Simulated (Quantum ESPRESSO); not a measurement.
# Near-edge structure at the K K edge of KCaCl3 (Cm)

Aim: the near-edge shape at the K K edge of KCaCl3 (Cm), and what the core hole does to it.

Method: X-ray absorption near-edge structure, plane-wave PAW LDA, one-electron final states by a Lanczos continued fraction, in Quantum ESPRESSO 7.5.

**1. The structure**

The structure is monoclinic, space group Cm (No. 8). Conventional cell: a = 7.646 Å, b = 7.649 Å, c = 5.407 Å, α = 90.00°, β = 90.01°, γ = 90.00°. Nearest to Ca lie 6 Cl at 2.70 to 2.71 Å. Nearest to K lie 12 Cl at 3.75 to 3.90 Å. Nearest to Cl lie 2 Ca at 2.70 to 2.71 Å and 4 K at 3.75 to 3.90 Å. Nearest to Cl lie 2 Ca at 2.70 Å and 4 K at 3.75 to 3.89 Å. Farther neighbours and most contacts between anions are not listed.

As a file:

```cif
data_structure
_symmetry_space_group_name_H-M 'P 1'
_symmetry_Int_Tables_number 1
_cell_length_a 5.4074
_cell_length_b 5.4074
_cell_length_c 5.4065
_cell_angle_alpha 90.004
_cell_angle_beta 90.004
_cell_angle_gamma 90.022
_cell_volume 158.08
loop_
_atom_site_label
_atom_site_type_symbol
_atom_site_fract_x
_atom_site_fract_y
_atom_site_fract_z
_atom_site_occupancy
Ca1 Ca 0.49789 0.49789 0.48521 1
K2 K 0.99805 0.99805 0.99999 1
Cl3 Cl 0.99942 0.49552 0.48278 1
Cl4 Cl 0.50729 0.50729 0.98514 1
Cl5 Cl 0.49552 0.99942 0.48278 1
```

**2. Ground state of the crystal**

A plain self-consistent run shows whether there is a gap, which decides the set-up of the core-hole run.

The PAW data sets are made with ld1.x, with reconstruction data.

Input file scf.in:

```
&control
   calculation='scf', prefix='x', pseudo_dir='../pp', outdir='tmp', tprnfor=.true.
/
&system
   ibrav=0, nat=5, ntyp=3, nbnd=24
   ecutwfc=46, ecutrho=310
   occupations='smearing', smearing='mv', degauss=0.015
/
&electrons
   conv_thr=5.0e-08, electron_maxstep=120
   mixing_beta=0.5
/
ATOMIC_SPECIES
Ca 1.0 Ca.lda-spn-kjpaw.UPF
K3 1.0 K.lda-spn-kjpaw.UPF
Cl 1.0 Cl.lda-nl-kjpaw.UPF
CELL_PARAMETERS angstrom
  3.82286500 -3.82431400 0.00000000
  3.82286500 3.82431400 0.00000000
  -0.00052800 0.00000000 5.40651700
ATOMIC_POSITIONS crystal
Ca   0.49789400 0.49789400 0.48521300
K3   0.99804700 0.99804700 0.99998500
Cl   0.99942100 0.49552300 0.48277600
Cl   0.50728900 0.50728900 0.98514100
Cl   0.49552300 0.99942100 0.48277600
K_POINTS automatic
5 5 5 0 0 0
```

Command:

```bash
$ OMP_NUM_THREADS=1 mpirun --oversubscribe --bind-to none -np 4 pw.x -nk 4 -in scf.in > scf.out
```

Output:

```text
     [... banner and references ...]
using ibrav=0 with symmetry is DISCOURAGED, use correct ibrav instead

     G-vector sticks info
     --------------------

     Using Slab Decomposition

     bravais-lattice index     =            0
     lattice parameter (alat)  =      10.2185  a.u.
     unit-cell volume          =    1066.8090 (a.u.)^3
     number of atoms/cell      =            5
     number of atomic types    =            3
     number of electrons       =        40.00
     number of Kohn-Sham states=           24
     kinetic-energy cutoff     =      46.0000  Ry
     charge density cutoff     =     310.0000  Ry
     scf convergence threshold =      5.0E-08
     mixing beta               =       0.5000
     number of iterations used =            8  plain     mixing
     Exchange-correlation= SLA  PZ   NOGX NOGC
                           (   1   1   0   0   0   0   0)

     celldm(1)=  10.218453  celldm(2)=   0.000000  celldm(3)=   0.000000
     celldm(4)=   0.000000  celldm(5)=   0.000000  celldm(6)=   0.000000

     crystal axes: (cart. coord. in units of alat)
               a(1) = (   0.706973  -0.707241   0.000000 )
               a(2) = (   0.706973   0.707241   0.000000 )
               a(3) = (  -0.000098   0.000000   0.999842 )

     reciprocal axes: (cart. coord. in units 2 pi/alat)
               b(1) = (  0.707241 -0.706973  0.000069 )
               b(2) = (  0.707241  0.706973  0.000069 )
               b(3) = ( -0.000000  0.000000  1.000158 )

     PseudoPot. #1 for Ca:     Pseudo is Projector augmented-wave + core cor, Zval = 10.0

     ../pp/K.lda-spn-kjpaw.UPF
     Pseudo is Projector augmented-wave + core cor, Zval =  9.0
     Shape of augmentation charge: PSQ
     Using radial grid of 1165 points,  6 beta functions with:
                l(1) =   0
                l(2) =   0
                l(3) =   1
                l(4) =   1
                l(5) =   2
                l(6) =   2
     Q(r) pseudized with 0 coefficients

     PseudoPot. #3 for Cl:     Pseudo is Projector augmented-wave + core cor, Zval =  7.0

     atomic species   valence    mass     pseudopotential
     Ca               10.00     1.00000     Ca( 1.00)
     K3                9.00     1.00000     K ( 1.00)
     Cl                7.00     1.00000     Cl( 1.00)

      2 Sym. Ops. (no inversion) found

   Cartesian axes

     site n.     atom                  positions (alat units)
         1        Ca     tau(   1) = (   0.7039476   0.0000000   0.4851363  )
         2        K3     tau(   2) = (   1.4110865   0.0000000   0.9998268  )
         3        Cl     tau(   3) = (   1.0568376  -0.3563772   0.4826996  )
         4        Cl     tau(   4) = (   0.7171828   0.0000000   0.9849852  )
         5        Cl     tau(   5) = (   1.0568376   0.3563772   0.4826996  )

     number of k points=    39  Marzari-Vanderbilt smearing, width (Ry)=  0.0150
                       cart. coord. in units 2pi/alat
        k(    1) = (   0.0000000   0.0000000   0.0000000), wk =   0.0160000
        k(    2) = (   0.0000000   0.0000000   0.2000316), wk =   0.0320000
        k(    3) = (   0.0000000   0.0000000   0.4000633), wk =   0.0320000
        k(    4) = (   0.1414482   0.1413946   0.0000138), wk =   0.0640000
        k(    5) = (   0.1414482   0.1413946   0.2000455), wk =   0.0640000
[...]
k(   37) = (   0.0000000  -0.5655783   0.0000000), wk =   0.0320000
        k(   38) = (   0.0000000  -0.5655783   0.2000316), wk =   0.0640000
        k(   39) = (  -0.0000000  -0.5655783   0.4000633), wk =   0.0640000

     Dense  grid:    98313 G-vectors     FFT dimensions: (  60,  60,  60)

     Smooth grid:    45025 G-vectors     FFT dimensions: (  45,  45,  45)

     Initial potential from superposition of free atoms

     starting charge      39.9802, renormalised to      40.0000
     Starting wfcs are   28 randomized atomic wfcs
[...]
-10.8144 -10.8144 -10.8137  -0.7889  -0.7881  -0.7870   0.3435   0.3444
     0.3448   0.5681   0.5702   0.5712   5.1999   6.2651   6.2673   6.2735

          k = 0.0000 0.0000 0.2000 (  5608 PWs)   bands (ev):

   -36.9001 -27.1691 -18.2123 -18.1999 -18.1997 -11.8905 -11.5669 -11.5570
   -10.8140 -10.8137 -10.8042  -0.8647  -0.7347  -0.7336   0.2380   0.2458
[...]
k = 0.0000 0.0000 0.4001 (  5606 PWs)   bands (ev):

[...]
k = 0.1414 0.1414 0.0000 (  5612 PWs)   bands (ev):

[...]
k = 0.1414 0.1414 0.2000 (  5614 PWs)   bands (ev):

[...]
k = 0.1414 0.1414-0.4000 (  5607 PWs)   bands (ev):

[...]
k = 0.1414 0.1414-0.2000 (  5615 PWs)   bands (ev):

[...]
k = 0.2829 0.2828-0.4000 (  5618 PWs)   bands (ev):

[...]
k = 0.2829 0.2828-0.2000 (  5607 PWs)   bands (ev):

[...]
k = 0.2829-0.0000 0.0000 (  5615 PWs)   bands (ev):

[...]
k = 0.2829-0.0000 0.2001 (  5617 PWs)   bands (ev):

[...]
k = 0.2829-0.0000 0.4001 (  5617 PWs)   bands (ev):

[...]
k = 0.2829-0.0000-0.4000 (  5617 PWs)   bands (ev):

[...]
k = 0.2829-0.0000-0.2000 (  5617 PWs)   bands (ev):

[...]
k = 0.4243 0.1414 0.0000 (  5607 PWs)   bands (ev):

[...]
k = 0.4243 0.1414 0.2001 (  5621 PWs)   bands (ev):

[...]
k = 0.4243 0.1414 0.4001 (  5622 PWs)   bands (ev):

[...]
k = 0.4243 0.1414-0.4000 (  5622 PWs)   bands (ev):

[...]
k = 0.4243 0.1414-0.2000 (  5619 PWs)   bands (ev):

[...]
k =-0.1414-0.4242-0.0000 (  5607 PWs)   bands (ev):

[...]
k =-0.1414-0.4242 0.2000 (  5620 PWs)   bands (ev):

[...]
k =-0.1414-0.4242 0.4000 (  5622 PWs)   bands (ev):

[...]
k =-0.1414-0.4242-0.4001 (  5622 PWs)   bands (ev):

[...]
k =-0.1414-0.4242-0.2000 (  5621 PWs)   bands (ev):

[...]
k = 0.0000-0.2828 0.0000 (  5618 PWs)   bands (ev):

[...]
k = 0.0000-0.2828 0.2000 (  5617 PWs)   bands (ev):

[...]
k = 0.5658-0.0000 0.4001 (  5657 PWs)   bands (ev):

[...]
k = 0.5658-0.0000-0.4000 (  5657 PWs)   bands (ev):

[...]
k = 0.5658-0.0000-0.2000 (  5622 PWs)   bands (ev):

[...]
k = 0.0000-0.5656 0.0000 (  5618 PWs)   bands (ev):

[...]
k = 0.0000-0.5656 0.2000 (  5622 PWs)   bands (ev):

[...]
k =-0.0000-0.5656 0.4001 (  5653 PWs)   bands (ev):

   -36.8997 -27.1687 -18.2325 -18.2323 -18.2317 -11.5644 -11.5273 -11.5179
   -10.8197 -10.8174 -10.8119  -1.7014  -0.7448  -0.7113  -0.7021  -0.5338
    -0.4998   0.7690   0.7745   0.8084   7.0131   7.5435   7.7936   7.8354

     the Fermi energy is     3.7746 ev

!    total energy              =    -470.77230706 Ry
     total all-electron energy =     -5320.726602 Ry
     estimated scf accuracy    <          8.3E-10 Ry
     smearing contrib. (-TS)   =      -0.00000000 Ry
     internal energy E=F+TS    =    -470.77230706 Ry

     The total energy is F=E-TS. E is the sum of the following terms:
     one-electron contribution =     -87.17706452 Ry
     hartree contribution      =      56.99848287 Ry
     xc contribution           =     -43.54248871 Ry
     ewald contribution        =    -147.42979190 Ry
     one-center paw contrib.   =    -249.62144479 Ry

     convergence has been achieved in   9 iterations

     Forces acting on atoms (cartesian axes, Ry/au):

     atom    1 type  1   force =     0.00190836   -0.00000000    0.00034554
     atom    2 type  2   force =    -0.00064449   -0.00000000    0.00145537
     atom    3 type  3   force =    -0.00040265    0.00045595   -0.00087057
     atom    4 type  3   force =    -0.00045857    0.00000000   -0.00005977
     atom    5 type  3   force =    -0.00040265   -0.00045595   -0.00087057

     Total force =     0.002960     Total SCF correction =     0.000004

     XML data file, charge density, pseudopotentials, collected wavefunctions

=------------------------------------------------------------------------------=
   JOB DONE.
=------------------------------------------------------------------------------=
```

Elapsed: 58 s, on 4 MPI ranks of Intel Xeon Platinum 8259CL at 2.50GHz (Skylake/Cascade Lake), shared host; peak memory 0.21 GiB.

Absorbing atoms carry a label of their own (element plus a letter or digit), as the spectrum program needs them as separate species.

The mesh shows a gap of 4.39 eV, so the hole is first treated in a charged cell, without the excited electron.

**3. Spectrum without a core hole, K atom 2**

This cheap baseline ignores the attraction of the hole: it shows the absorber's empty states as they are in the ground state.

The absorber has 7 Cl at 3.75 to 3.83 Å and 5 Cl at 3.88 to 3.89 Å (distorted cuboctahedral, site symmetry m).

Input file xspectra.in:

```
&input_xspectra
   calculation='xanes_dipole', edge='K'
   prefix='x', outdir='tmp', xiabs=2, xe0=3.0054
   xonly_plot=.false., x_save_file='xanes.sav'
   xniter=3000, xcheck_conv=20, xerror=0.005
   xcoordcrys=.false., xepsilon(1)=1, xepsilon(2)=0, xepsilon(3)=0
/
&plot
   xnepoint=413, xemin=-10, xemax=45, terminator=.true., cut_occ_states=.true.
   xgamma=0.4
/
&pseudos
   filecore='../K.wfc'
/
&cut_occ
   cut_desmooth=0.1, cut_stepl=0.05, cut_stepu=0.05, cut_ierror=1e-5
/
4 4 4 0 0 0
```

Command:

```bash
$ OMP_NUM_THREADS=1 mpirun --oversubscribe --bind-to none -np 4 xspectra.x -nk 4 -in xspectra.in > xspectra.out
```

Output:

```text
     [... banner and references ...]
Reading input_file

     calculation: xanes_dipole

     xepsilon  [cartesian coordinates]:   1.000000   0.000000   0.000000

     xonly_plot: FALSE
        => complete calculation: Lanczos + spectrum plot

     filecore (core-wavefunction file): ../K.wfc

     main plot parameters:
        cut_occ_states: TRUE
        gamma_mode:  constant
        -> using xgamma [eV]:  0.40
        xemin [eV]: -10.00
        xemax [eV]:  45.00
        xnepoint:  413
        xe0 [eV]:   3.005400 (energy zero read in input file)

[...]
Results of STEP 1 successfully written in x_save_file
     x_save_file name:
     ->  xanes.sav
     x_save_file version:  2

     ... End STEP 1 ...

     ... Begin STEP 2 ...

     The spectrum is calculated using the following parameters:
        xe0 [eV]:    3.0054
        the occupied states are elimintate from the spectrum
        xemin [eV]: -10.00
        xemax [eV]:  45.00
        xnepoint:  413
        constant broadening parameter [eV]:    0.400
        Core level energy [eV]:  -3608.
         (from electron binding energy of neutral atoms in X-ray data booklet)

     Cross-section successfully written in xanes.dat

     ... End STEP 2 ...

                                END JOB XSpectra
```

Run time: 2 min. Hardware: 4 MPI ranks; peak memory 0.16 GiB.

The K K spectrum, K atom 2, no core hole (energy from the lowest empty level; intensity scaled to a mean of 1 over the first 20 eV; the points at xe0, where the cut of filled states can leave a spike, are interpolated; polarised curves are means over the symmetry-equivalent atoms):

| E (eV) | isotropic | ε ∥ x | ε ∥ z |
| --- | --- | --- | --- |
| -2.00 | 0.04 | 0.04 | 0.04 |
| -1.25 | 0.05 | 0.05 | 0.05 |
| -0.50 | 0.06 | 0.06 | 0.06 |
| 0.25 | 0.10 | 0.10 | 0.10 |
| 1.00 | 0.21 | 0.21 | 0.21 |
| 1.75 | 0.38 | 0.38 | 0.38 |
| 2.50 | 0.68 | 0.68 | 0.68 |
| 3.25 | 1.06 | 1.06 | 1.06 |
| 4.00 | 1.32 | 1.32 | 1.32 |
| 4.75 | 1.69 | 1.69 | 1.69 |
| 5.50 | 2.76 | 2.76 | 2.76 |
| 6.25 | 1.16 | 1.17 | 1.16 |
| 7.00 | 0.57 | 0.57 | 0.56 |
| 7.75 | 0.48 | 0.48 | 0.48 |
| 8.50 | 0.36 | 0.36 | 0.36 |
| 9.25 | 0.41 | 0.42 | 0.41 |
| 10.00 | 0.51 | 0.51 | 0.52 |
| 10.75 | 0.66 | 0.65 | 0.68 |
| 11.50 | 1.02 | 1.01 | 1.03 |
| 12.25 | 1.47 | 1.47 | 1.47 |
| 13.00 | 1.18 | 1.18 | 1.19 |
| 13.75 | 1.77 | 1.76 | 1.77 |
| 14.50 | 1.27 | 1.26 | 1.27 |
| 15.25 | 1.73 | 1.73 | 1.73 |
| 16.00 | 1.66 | 1.66 | 1.66 |
| 16.75 | 1.16 | 1.16 | 1.15 |
| 17.50 | 0.83 | 0.83 | 0.82 |
| 18.25 | 0.80 | 0.81 | 0.80 |
| 19.00 | 0.79 | 0.80 | 0.79 |
| 19.75 | 0.75 | 0.76 | 0.75 |
| 20.50 | 0.84 | 0.84 | 0.84 |
| 21.25 | 1.26 | 1.25 | 1.26 |
| 22.00 | 1.01 | 1.01 | 1.01 |
| 22.75 | 1.01 | 1.00 | 1.02 |
| 23.50 | 0.83 | 0.82 | 0.84 |
| 24.25 | 0.83 | 0.83 | 0.83 |
| 25.00 | 1.28 | 1.26 | 1.29 |
| 25.75 | 1.06 | 1.07 | 1.04 |
| 26.50 | 1.21 | 1.21 | 1.21 |
| 27.25 | 1.59 | 1.61 | 1.53 |
| 28.00 | 1.61 | 1.61 | 1.61 |
| 28.75 | 1.45 | 1.44 | 1.49 |
| 29.50 | 0.82 | 0.83 | 0.81 |
| 30.25 | 0.83 | 0.82 | 0.83 |
| 31.00 | 0.83 | 0.84 | 0.84 |
| 31.75 | 1.02 | 1.03 | 1.01 |

Main maxima below 30 eV (height): 5.4 eV (2.78), 12.4 eV (1.48), 13.7 eV (1.79), 15.3 eV (1.74), 27.5 eV (1.79) and 28.3 eV (1.76). A K edge sees empty p states on the absorber.

**4. Another broadening**

The final state's lifetime shortens with energy, so measured features broaden above the edge; the saved Lanczos coefficients are redrawn with a width that grows.

Input file xspectra_plot.in:

```
&input_xspectra
   calculation='xanes_dipole', edge='K'
   prefix='x', outdir='tmp', xiabs=2, xe0=3.0054
   xonly_plot=.true., x_save_file='xanes.sav'
   xniter=3000, xcheck_conv=20, xerror=0.005
   xcoordcrys=.false., xepsilon(1)=1, xepsilon(2)=0, xepsilon(3)=0
/
&plot
   xnepoint=413, xemin=-10, xemax=45, terminator=.true., cut_occ_states=.true.
   gamma_mode='variable', gamma_energy(1)=4, gamma_energy(2)=25, gamma_value(1)=0.37, gamma_value(2)=2.5
/
&pseudos
   filecore='../K.wfc'
/
&cut_occ
   cut_desmooth=0.1, cut_stepl=0.05, cut_stepu=0.05, cut_ierror=1e-5
/
4 4 4 0 0 0
```

Command:

```bash
$ OMP_NUM_THREADS=1 xspectra.x -in xspectra_plot.in > xspectra_plot.out
```

Output:

```text
     [... banner and references ...]
Reading input_file
     -------------------------------------------------------------------------

     calculation: xanes_dipole

     xonly_plot: TRUE
        => only the spectrum plot

     main plot parameters:
        cut_occ_states: TRUE
        gamma_mode:  variable
        -> first, constant up to point ( 4.00, 0.37) [eV]
        -> then, linear up to point (25.00, 2.50) [eV]
        -> finally, constant up to xemax
        xemin [eV]: -10.00
        xemax [eV]:  45.00
        xnepoint:  413
[...]
xemin [eV]: -10.00
        xemax [eV]:  45.00
        xnepoint:  413
        energy-dependent broadening parameter:
         -> first, constant up to point ( 4.00, 0.37) [eV]
         -> then, linear up to point (25.00, 2.50) [eV]
         -> finally, constant up to xemax
        Core level energy [eV]:  -3608.
         (from electron binding energy of neutral atoms in X-ray data booklet)

     Cross-section successfully written in xanes.dat

     -------------------------------------------------------------------------
                                END JOB XSpectra
     -------------------------------------------------------------------------
[key lines of the parts left out:]
Fermi level [eV]:   0.8110
```

It took 5.4 s on 1 MPI rank; peak memory 0.05 GiB.

With a Lorentzian half width 0.37 eV up to 4 eV, rising linearly to 2.5 eV at 25 eV (counted from xe0, 2.2 eV below the zero used here), the maxima are 5.3 eV (2.07), 14.8 eV (1.33) and 27.5 eV (1.15).

**5. Reference energy of the cell**

The photon energy needs a difference of total energies, so the cell and mesh of the coming hole run are first run without a hole.

Input file scf.in:

```
&control
   calculation='scf', prefix='x', pseudo_dir='../pp', outdir='tmp', tprnfor=.true.
/
&system
   ibrav=0, nat=5, ntyp=3, nbnd=24
   ecutwfc=46, ecutrho=310
   occupations='fixed'
/
&electrons
   conv_thr=5.0e-08, electron_maxstep=120
   mixing_beta=0.5
/
ATOMIC_SPECIES
Ca 1.0 Ca.lda-spn-kjpaw.UPF
K 1.0 K.lda-spn-kjpaw.UPF
Cl 1.0 Cl.lda-nl-kjpaw.UPF
CELL_PARAMETERS angstrom
  -0.00052800 0.00000000 5.40651700
  3.82286500 -3.82431400 0.00000000
  3.82286500 3.82431400 0.00000000
ATOMIC_POSITIONS crystal
Ca   0.48521300 0.49789400 0.49789400
K    0.99998500 0.99804700 0.99804700
Cl   0.48277600 0.99942100 0.49552300
Cl   0.98514100 0.50728900 0.50728900
Cl   0.48277600 0.49552300 0.99942100
K_POINTS automatic
4 4 4 0 0 0
```

Command:

```bash
$ OMP_NUM_THREADS=1 mpirun --oversubscribe --bind-to none -np 4 pw.x -nk 4 -in scf.in > scf.out
```

Output:

```text
     [... banner and references ...]
[banner, memory and clock lines left out]
using ibrav=0 with symmetry is DISCOURAGED, use correct ibrav instead

     G-vector sticks info

     bravais-lattice index     =            0
     lattice parameter (alat)  =      10.2168  a.u.
     unit-cell volume          =    1066.8090 (a.u.)^3
     number of atoms/cell      =            5
     number of atomic types    =            3
     number of electrons       =        40.00
[...]
Forces acting on atoms (cartesian axes, Ry/au):

     atom    1 type  1   force =     0.00190785   -0.00000000    0.00035036
     atom    2 type  2   force =    -0.00064715   -0.00000000    0.00145291
     atom    3 type  3   force =    -0.00040487    0.00045789   -0.00087083
     atom    4 type  3   force =    -0.00045096    0.00000000   -0.00006161
     atom    5 type  3   force =    -0.00040487   -0.00045789   -0.00087083

     Total force =     0.002960     Total SCF correction =     0.000027

     XML data file, charge density, pseudopotentials, collected wavefunctions
[key lines of the parts left out:]
!    total energy              =    -470.77229862 Ry
convergence has been achieved in   8 iterations
```

Wall time 34 s (4 MPI ranks); peak memory 0.2 GiB.

Reference energy: -72392.173 eV with the cores included.

(Part 1 of 4 ends here.)

[Banner, clock and machine lines of the logs are left out without a mark of their own.]

[Logs are printed without paths, hosts, clocks, repeated set-up lines and the standing remarks that a program may print on its own settings, such as how far it seeks lower states.]

[Hosts, paths, dates, database ids (printed as entryN), source tags and the programs' standing remarks are cut or masked in the printed files.]

[Lists of maxima count a maximum above −3 eV only where it reaches 4 % of the highest in the window and stands out from its surroundings by 2 % of it (1.5 % where it reaches 55 %); shoulders and weaker maxima are passed over, and of the rest the first, up to two pre-edge ones and the few strongest are named.]
